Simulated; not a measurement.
# V_N-Be_Ga in GaN (F-43m), charge 0

Aim: the structure, spin and electronic states of V_N-Be_Ga in GaN (F-43m) with charge 0. The model is a cell of 54 host atoms with 1 site emptied and Be put on another atom's site.

Program: an electronic-structure code. Level of theory: plane-wave PAW DFT, r2SCAN; relaxation of all atoms of a supercell; PAW set soft_1. Results are calculated unless marked as measured.

## Step 1: Set-up

The cell holds 53 atoms: 26 Ga, 26 N and 1 Be. Cell: a = 9.542 Å, b = 9.542 Å, c = 9.542 Å, α = 60.0°, β = 60.0°, γ = 60.0°. It derives from GaN (space group F-43m). Nearest the centre at fractional (0.375, 0.542, 0.375): Be32 at 0.97 Å, N33 at 2.45 Å, N16 at 2.45 Å, N31 at 2.45 Å, Ga44 at 2.45 Å, Ga28 at 2.45 Å, Ga27 at 2.45 Å, Ga34 at 3.33 Å.

Structure file:

```xyz
53
Lattice="0.0000 6.7473 6.7473 6.7473 0.0000 6.7473 6.7473 6.7473 0.0000" Properties=species:S:1:pos:R:3 pbc="T T T"
Ga    0.0000    0.0000    0.0000
N     1.1245    1.1245    1.1245
Ga    2.2491    2.2491    0.0000
N     3.3736    3.3736    1.1245
Ga    4.4982    4.4982    0.0000
N     5.6227    5.6227    1.1245
Ga    2.2491    0.0000    2.2491
N     3.3736    1.1245    3.3736
Ga    4.4982    2.2491    2.2491
N     5.6227    3.3736    3.3736
Ga    6.7473    4.4982    2.2491
N     7.8718    5.6227    3.3736
Ga    4.4982    0.0000    4.4982
N     5.6227    1.1245    5.6227
Ga    6.7473    2.2491    4.4982
N     7.8718    3.3736    5.6227
Ga    8.9964    4.4982    4.4982
N    10.1209    5.6227    5.6227
Ga    0.0000    2.2491    2.2491
N     1.1245    3.3736    3.3736
Ga    2.2491    4.4982    2.2491
N     3.3736    5.6227    3.3736
Ga    4.4982    6.7473    2.2491
N     5.6227    7.8718    3.3736
Ga    2.2491    2.2491    4.4982
N     3.3736    3.3736    5.6227
Ga    4.4982    4.4982    4.4982
Ga    6.7473    6.7473    4.4982
N     7.8718    7.8718    5.6227
Ga    4.4982    2.2491    6.7473
N     5.6227    3.3736    7.8718
Be    6.7473    4.4982    6.7473
N     7.8718    5.6227    7.8718
Ga    8.9964    6.7473    6.7473
N    10.1209    7.8718    7.8718
Ga    0.0000    4.4982    4.4982
N     1.1245    5.6227    5.6227
Ga    2.2491    6.7473    4.4982
N     3.3736    7.8718    5.6227
Ga    4.4982    8.9964    4.4982
N     5.6227   10.1209    5.6227
Ga    2.2491    4.4982    6.7473
N     3.3736    5.6227    7.8718
Ga    4.4982    6.7473    6.7473
N     5.6227    7.8718    7.8718
Ga    6.7473    8.9964    6.7473
N     7.8718   10.1209    7.8718
Ga    4.4982    4.4982    8.9964
N     5.6227    5.6227   10.1209
Ga    6.7473    6.7473    8.9964
N     7.8718    7.8718   10.1209
Ga    8.9964    8.9964    8.9964
N    10.1209   10.1209   10.1209
```

Screening for the image-charge correction: ε∞ = 6.00, ε0 = 10.56, computed on the host (DFPT, PBEsol, on the r2SCAN cell), and a cell off the functional's own equilibrium shifts the ionic part.

The cell's shortest repeat is 9.5 Å.

## Step 2: Relaxation, r2SCAN

Each atom starts 0.05 Å or so off its site in a random direction: a symmetric start keeps its symmetry, and would miss off-centre moves and Jahn–Teller distortions. Forces are taken on a 2×2×2 shifted mesh.

q0.relax/input.yaml

```yaml
crystal:
  lattice:
    - [0.0, 2.24909694, 2.24909694]
    - [2.24909694, 0.0, 2.24909694]
    - [2.24909694, 2.24909694, 0.0]
  atoms:
    - { symbol: Ga, position: [0.0, 0.0, 0.0] }
    - { symbol: "N", position: [0.25, 0.25, 0.25] }
  supercell: [3, 3, 3]
  defects: [{ vacancy: 27 }, { substitution: { at: 32, symbol: Be } }]
basis:
  ecutwfc: 500
  xc_grid: 2
hamiltonian:
  xc: r2scan
  pseudopotentials: { kind: paw, paw: { folder: soft_1 } }
kpoints:
  mp_grid: { grid: [2, 2, 2], shift: [0.5, 0.5, 0.5] }
scf:
  occupations: { method: fixed }
  max_iter: 100
output:
  forces: true
  charged_corrections:
    epsilon: 6.0
    static_epsilon: 10.56
    defect_position: [0.375, 0.541667, 0.375]
relax:
  f_tol: 0.02
  max_steps: 60
  random_displacement: { amplitude: 0.05, seed: 8908 }
checkpoint:
  write: "../q0.relax.run"
  compress: false
  write_wavefunctions: false
  write_every: 100000
```

On the command line:

```
$ dft run input.yaml --threads 8 --pin off --max-ram 18841MiB --backend cpu --events-out ev --progress --plain --runs-dir out
```

Numbers of over 12 decimals in the logs are rounded to 6 here.

Output:

```text
[... repeated set-up lines and file paths are left out, and long positions are rounded to six places ...]
Engine: dft, aarch64-unknown-linux-gnu
Pseudopotentials: kind: paw
Pseudopotential: Ga, paw, valence charge 13, recommended cutoff 500 eV (meta_gga), soft_1/Ga.paw
Pseudopotential: N, paw, valence charge 5, recommended cutoff 500 eV (meta_gga), soft_1/N.paw
Pseudopotential: Be, paw, valence charge 2, recommended cutoff 500 eV (meta_gga), soft_1/Be.paw
Functional definition: r2SCAN
  parameter k0 = 0.174
  parameter k1 = 0.065
  parameter a1 = 4.9479
  exchange = r2scan_x(k0 = k0, k1 = k1, a1 = a1)
  correlation = r2scan_c
Crystal: 53 atoms, lattice volume = 614.353 Å³
Basis set: ecut = 500 eV, 15593 PW (Γ), exchange–correlation on 144×144×144 points (8 copies of the dense FFT grid, shifted against one another)
Bands: 288, of which v1, the nominal top of the filled ones, is band 235 counted from 1 (234 counted from 0)
Symmetry: 1 space group operations
k-points: 4 of 8 (time reversal used)
Non-local potential: Ga, projectors of the file, l = 0: 2, l = 1: 2, l = 2: 3, l = 3: 1
Non-local potential: N, projectors of the file, l = 0: 2, l = 1: 2, l = 2: 1
Non-local potential: Be, projectors of the file, l = 0: 2, l = 1: 2, l = 2: 1
PAW form: soft (Blöchl's): semilocal exchange-correlation on the pseudo side does not see the compensation charge
PAW frozen core: Ga, regenerated for the run's functional (the file was generated under x = pbe(κ = 0.804, μ = 0.219515), c = pbe(β = 0.066725))
PAW frozen core: N, regenerated for the run's functional (the file was generated under x = pbe(κ = 0.804, μ = 0.219515), c = pbe(β = 0.066725))
PAW frozen core: Be, regenerated for the run's functional (the file was generated under x = pbe(κ = 0.804, μ = 0.219515), c = pbe(β = 0.066725))
PAW one-centre angular grid: Ga, 590 points (default); XC on 160 Gauss nodes
PAW one-centre angular grid: N, 302 points (default); XC on 160 Gauss nodes
PAW one-centre angular grid: Be, 302 points (default); XC on 224 Gauss nodes
Initial density: superposition of atomic densities (chi_scale 0.1, normalization cell, long waves kept (reshape's long-wave potential 0.19 eV rms))
Initial wavefunctions: pseudopotential atomic-orbital guess
Functional: x = r2scan, c = r2scan; τ floored in thin density (d = 2e-4 eV/Å³)
SCF iter   1: F=—  HF=-108687.963339 eV  |F-HF|=—  |Δ(HF+E_count)|=         —  Δρ=1.13e-1  dr2=6.38e1  dr2_τ=7.32e0  ethr=3.10e-3  ⟨swp⟩=4.0  Hψ=3050  notcnv=0  defer=202
preconditioner: auto → Resta (q_TF=auto, 2.609 Å⁻¹)  ε∞=4.4  [insulator: Δε(μ)=2.681 eV  Ē_g=17.684 eV  n_scr=168 (ndim 8)  ℏωp=32.5 eV  f_vac=0.000  ε∞_Penn≈4.4]
SCF iter   2: F=—  HF=-108674.891710 eV  |F-HF|=—  |Δ(HF+E_count)|=    1.31e1  Δρ=5.03e-2  dr2=8.53e0  dr2_τ=9.80e-1  ethr=3.10e-3  ⟨swp⟩=2.2  Hψ=2220  notcnv=0  defer=203
SCF iter   3: F=—  HF=-108675.869168 eV  |F-HF|=—  |Δ(HF+E_count)|=   9.77e-1  Δρ=1.78e-2  dr2=1.46e0  dr2_τ=9.93e-2  ethr=1.81e-3  ⟨swp⟩=2.0  Hψ=972  notcnv=0  defer=203
SCF iter   4: F=—  HF=-108675.807117 eV  |F-HF|=—  |Δ(HF+E_count)|=   6.21e-2  Δρ=3.50e-3  dr2=5.25e-2  dr2_τ=3.58e-3  ethr=3.10e-4  ⟨swp⟩=2.8  Hψ=1742  notcnv=0  defer=203
SCF iter   5: F=—  HF=-108675.844587 eV  |F-HF|=—  |Δ(HF+E_count)|=   3.75e-2  Δρ=2.37e-3  dr2=2.91e-2  dr2_τ=3.35e-3  ethr=1.12e-5  ⟨swp⟩=3.0  Hψ=1913  notcnv=0  defer=204
SCF iter   6: F=—  HF=-108675.834429 eV  |F-HF|=—  |Δ(HF+E_count)|=   1.02e-2  Δρ=3.00e-4  dr2=5.58e-4  dr2_τ=1.77e-5  ethr=6.19e-6  ⟨swp⟩=2.0  Hψ=1884  notcnv=0  defer=204
SCF iter   7: F=—  HF=-108675.834699 eV  |F-HF|=—  |Δ(HF+E_count)|=   2.70e-4  Δρ=1.28e-4  dr2=8.06e-5  dr2_τ=1.17e-5  ethr=1.19e-7  ⟨swp⟩=2.0  Hψ=2118  notcnv=0  defer=202
SCF iter   8: F=—  HF=-108675.834708 eV  |F-HF|=—  |Δ(HF+E_count)|=   8.95e-6  Δρ=5.75e-5  dr2=1.74e-5  dr2_τ=1.22e-6  ethr=1.71e-8  ⟨swp⟩=2.0  Hψ=1902  notcnv=0  defer=202
SCF iter   9: F=-108675.834715 eV  HF=-108675.834716 eV  |F-HF|=8.14e-7  |Δ(HF+E_count)|=   8.47e-6  Δρ=1.96e-5  dr2=2.43e-6  dr2_τ=1.94e-7  ethr=2.13e-9  ⟨swp⟩=3.8  Hψ=3078  notcnv=0
SCF 1 converged in 9 iterations: F = -108675.834715 eV  dr2 = 2.43e-6
  greatest PAW one-centre occupation: 0.994 electrons in one spin orbital (limit 2), on the Ga atom at site 2 (counted from 0), in its partial waves of l = 2
relax step   1: F+E_penalty+E_count = -108675.83471537 eV  Δ(F+E_penalty+E_count) = +0.000e0 eV  max|allowed force component| = 2.040e0 eV/Å  Δτ_max = 0.0000 Å  (9 SCF iters, dr2 threshold 1.00e-5 eV, accepted)
[... the SCF cycles and remarks between the steps are left out from here to the last step ...]
relax step   2: F+E_penalty+E_count = -108677.44569955 eV  Δ(F+E_penalty+E_count) = -1.611e0 eV  max|allowed force component| = 1.135e0 eV/Å  Δτ_max = 0.1994 Å  (6 SCF iters, dr2 threshold 1.00e-4 eV, accepted)
relax step   3: F+E_penalty+E_count = -108678.25157579 eV  Δ(F+E_penalty+E_count) = -8.059e-1 eV  max|allowed force component| = 2.270e-1 eV/Å  Δτ_max = 0.1991 Å  (6 SCF iters, dr2 threshold 8.05e-5 eV, accepted)
relax step   4: F+E_penalty+E_count = -108678.29859683 eV  Δ(F+E_penalty+E_count) = -4.702e-2 eV  max|allowed force component| = 7.511e-2 eV/Å  Δτ_max = 0.0844 Å  (6 SCF iters, dr2 threshold 3.22e-6 eV, accepted)
relax step   5: F+E_penalty+E_count = -108678.30115725 eV  Δ(F+E_penalty+E_count) = -2.560e-3 eV  max|allowed force component| = 4.507e-2 eV/Å  Δτ_max = 0.0193 Å  (7 SCF iters, accepted)
relax step   6: F+E_penalty+E_count = -108678.30147350 eV  Δ(F+E_penalty+E_count) = -3.162e-4 eV  max|allowed force component| = 3.439e-2 eV/Å  Δτ_max = 0.0104 Å  (7 SCF iters, accepted)
relax step   7: F+E_penalty+E_count = -108678.30183678 eV  Δ(F+E_penalty+E_count) = -3.633e-4 eV  max|allowed force component| = 1.351e-3 eV/Å  Δτ_max = 0.0047 Å  (5 SCF iters, dr2 threshold 4.26e-7 eV, accepted)
iter 1 solved again at ethr=3.81e-11 eV; its pass at ethr=3.10e-3 eV (dr2=1.79e-7 eV) is discarded
SCF iter   1: F=—  HF=-108678.301837 eV  |F-HF|=—  |Δ(HF+E_count)|=         —  Δρ=4.01e-6  dr2=1.79e-7  dr2_τ=4.08e-9  ethr=3.81e-11  ⟨swp⟩=1.0  Hψ=2544  notcnv=0  defer=188
SCF iter   2: F=-108678.301837 eV  HF=-108678.301837 eV  |F-HF|=1.18e-8  |Δ(HF+E_count)|=   5.76e-9  Δρ=2.56e-6  dr2=7.50e-8  dr2_τ=7.22e-10  ethr=2.13e-11  ⟨swp⟩=2.0  Hψ=3132  notcnv=0
SCF 8 converged in 2 iterations: F = -108678.301837 eV  dr2 = 7.50e-8
relax step   8: F+E_penalty+E_count = -108678.30183682 eV  Δ(F+E_penalty+E_count) = -4.127e-8 eV  max|allowed force component| = 1.359e-3 eV/Å  Δτ_max = 0.0000 Å  (2 SCF iters, accepted)
NSCF: frozen V_eff on 4 k-points
the band table was solved once a step of the walk had ended and its energy, with any forces and stress, was formed, with the checks that follow a solve (4499 applications of the Hamiltonian). They found nothing against the state; [...]
iter 1 solved again at ethr=1.60e-11 eV; its pass at ethr=3.10e-3 eV (dr2=7.50e-8 eV) is discarded
SCF iter   1: F=—  HF=-108678.301837 eV  |F-HF|=—  |Δ(HF+E_count)|=         —  Δρ=2.56e-6  dr2=7.49e-8  dr2_τ=7.23e-10  ethr=1.60e-11  ⟨swp⟩=1.0  Hψ=3208  notcnv=0
SCF iter   2: F=-108678.301837 eV  HF=-108678.301837 eV  |F-HF|=2.74e-9  |Δ(HF+E_count)|=   2.17e-9  Δρ=1.71e-6  dr2=3.37e-8  dr2_τ=2.62e-10  ethr=1.59e-11  ⟨swp⟩=3.0  Hψ=3010  notcnv=0
SCF 9 converged in 2 iterations: F = -108678.301837 eV  dr2 = 3.37e-8
NSCF: frozen V_eff on 4 k-points
the band table was solved once a step of the walk had ended and its energy, with any forces and stress, was formed, with the checks that follow a solve (3492 applications of the Hamiltonian). They found nothing against the state; [...]
SCF converged after 2 iterations
Free energy (F): -108678.301837 eV
Harris-Foulkes:  -108678.301837 eV  (|F-HF|=2.74e-9)
Internal energy: -108678.301837 eV  (E = F + TS)
E sigma→0 (E₀):  -108678.301837 eV
Fermi energy:    9.200918 eV
--- Per-component energies (eV) ---
  E_band       = -561.769369
  E_kinetic    = 6258.343420
  E_local      = -38228.855303  (includes V_loc(G=0)·N_el)
  E_nonlocal   = -1380.092104
  E_hartree    = 23994.689471
  E_xc         = -3026.004387
  E_vxc        = -3655.361030  (∫ρ·V_xc dr)
  E_paw        = -55730.178286  (= ΣΔE_a)
  E_vpaw       = -11744.751530  (= ΣTr[D̂ρ^β])
  E_aug_tail   = 0.000496  (compensation charges beyond the density's cutoff)
  E_vtau       = 199.569503  (kinetic-family band-sum trace: ∫τ·v_τ [+ j·A + Jᵃ·Aᵃ] dr)
  E_ewald      = -40548.444733
  E_core_change = -17.760411  (= ΣΔE_core)
  E_smearing   = -0.000000  (= −TS)
  E_closure    = 0.000000  (closes the sum)
  Σ components = -108678.301837   (vs F -108678.301837, Δ=0.00e0)
--- Forces (eV/Å), atoms counted from 1 ---
  atom   1  Ga    -0.00009743    -0.00031075     0.00037582
  atom   2  N     -0.00041017     0.00040607    -0.00039668
  [... 13 atoms left out ...]
  atom  16  N     -0.00016629     0.00047009     0.00021202
  [... 10 atoms left out ...]
  atom  27  Ga    -0.00108031    -0.00091665    -0.00107331
  atom  28  Ga    -0.00026026     0.00037763    -0.00061039
  [... 2 atoms left out ...]
  atom  31  N      0.00020490     0.00026991    -0.00010860
  atom  32  Be     0.00055200    -0.00080209     0.00096224
  atom  33  N     -0.00042082    -0.00037323    -0.00080366
  atom  34  Ga    -0.00013119     0.00055335     0.00094814
  [... 9 atoms left out ...]
  atom  44  Ga    -0.00097198     0.00067735     0.00102533
  [... 3 atoms left out ...]
  atom  48  Ga    -0.00017713    -0.00075569     0.00016276
  [... 1 atom left out ...]
  atom  50  Ga     0.00012928    -0.00003342     0.00034740
  [... 3 atoms left out ...]
  max |Σ_I F_I| component: 2.64e-3 eV/Å
--- Band table (eV) ---
  k-point 0: bands = ["-7.5411", "-7.0914", "-6.9352", "-6.9176", [... 280 left out ...] "18.3311", "18.5624", "18.7195", "19.0009"]
  k-point 1: bands = ["-7.3676", "-7.2079", "-7.0798", "-6.9818", [... 280 left out ...] "18.1520", "18.4535", "18.6470", "18.6948"]
  [... further k-points left out ...]
--- Relaxed structure (8 steps of the walk, 8 accepted, 0 SCFs on fresh bases) ---
  F+E_penalty+E_count = -108678.30183682 eV   max|allowed force component| = 1.359e-3 eV/Å
  atoms:
    - { symbol: Ga, position: [-0.001019, 0.000892, -1.287691219908549e-5] }
    - { symbol: N, position: [0.081232, 0.086609, 0.082239] }
    [... 13 atoms left out ...]
    - { symbol: N, position: [0.098539, 0.749098, 0.409270] }
    [... 10 atoms left out ...]
    - { symbol: Ga, position: [0.337989, 0.330137, 0.338988] }
    - { symbol: Ga, position: [0.337992, 0.330175, 0.659101] }
    [... 2 atoms left out ...]
    - { symbol: N, position: [0.408263, 0.749100, 0.099545] }
    - { symbol: Be, position: [0.313895, 0.722370, 0.314906] }
    - { symbol: N, position: [0.408257, 0.748970, 0.409259] }
    - { symbol: Ga, position: [0.331758, 0.668231, 0.660468] }
    [... 9 atoms left out ...]
    - { symbol: Ga, position: [0.658039, 0.330175, 0.339019] }
    [... 3 atoms left out ...]
    - { symbol: Ga, position: [0.659468, 0.668219, 0.005717] }
    [... 1 atom left out ...]
    - { symbol: Ga, position: [0.659462, 0.668226, 0.332768] }
    [... 3 atoms left out ...]
```

Elapsed: 5.7 min, on 8 threads of Arm Neoverse N1, shared host; peak memory 4.7 GiB.

Step by step:

| step | energy less that of the first step (eV) | largest force component (eV/Å) |
| --- | --- | --- |
| 1 | 0.0000 | 2.0405 |
| 2 | -1.6110 | 1.1347 |
| 3 | -2.4169 | 0.2270 |
| 4 | -2.4639 | 0.0751 |
| 5 | -2.4664 | 0.0451 |
| 6 | -2.4668 | 0.0344 |
| 7 | -2.4671 | 0.0014 |
| 8 | -2.4671 | 0.0014 |

The atoms that moved most (Å, from the sites as typed, ahead of the random displacement, the mean shift of all atoms taken out):

```csv
atom,dx,dy,dz,length
Be32,0.246,-0.247,0.246,0.427
N33,-0.062,-0.098,-0.062,0.132
N16,-0.061,0.061,0.098,0.131
N31,0.098,0.061,-0.061,0.131
Ga27,0.012,0.078,0.012,0.080
Ga44,0.012,-0.011,-0.078,0.080
Ga28,-0.077,-0.011,0.012,0.079
Ga48,0.044,-0.002,-0.036,0.057
```

The largest force component ends at 0.0014 eV/Å, within the tolerance of 0.02 eV/Å. The energy fell by 2.47 eV, counted from the randomly displaced start.

The atoms nearest to the centre after the run:

```csv
atom,distance (Å)
Be32,1.408
N33,2.345
N31,2.349
N16,2.355
Ga44,2.408
Ga28,2.415
Ga27,2.418
Ga50,3.269
Ga48,3.271
Ga34,3.274
Ga30,3.278
Ga17,3.280
Ga15,3.283
N45,3.284
N43,3.286
N29,3.289
```

## Step 3: Results

| Quantity | Value |
| --- | --- |
| charge | 0 |
| total moment | none, the run has no spin polarisation |
| energy gained in the first finished relaxation of this state as set up | 2.47 eV, from the randomly displaced start |
| largest displacement from the ideal sites | 0.43 Å |
| atoms nearest to the centre | Be 1.41, N 2.34, N 2.35, N 2.36, Ga 2.41, Ga 2.41, Ga 2.42 Å |

**Reading.** At charge 0 the cell relaxes by 2.47 eV from its start (a figure that depends in part on that start) in its first finished relaxation; after the last one (r2SCAN) atoms stand up to 0.43 Å from the ideal sites. The energy fell by 2.467 eV from the randomly displaced start; against the sites as typed, Be32 ends farthest off, by 0.43 Å, once the mean shift is taken out. The character of the states at the filling edge was not obtained, because no run with that analysis finished for this charge. Limits: r2SCAN makes the gap too small and tends to spread out bound carriers.

[Logs are printed without paths, hosts, clocks, repeated set-up lines and the standing remarks that a program may print on its own settings, such as how far it seeks lower states.]

[Hosts, paths, dates, database ids (printed as entryN), source tags and the programs' standing remarks are cut or masked in the printed files.]

[A defect's name tells the site on which it was built; relaxed atoms can leave that site.]

[For some hosts the program warned that the k-mesh of the response run may be too coarse for force constants and the static dielectric constant; such warnings are not shown here.]
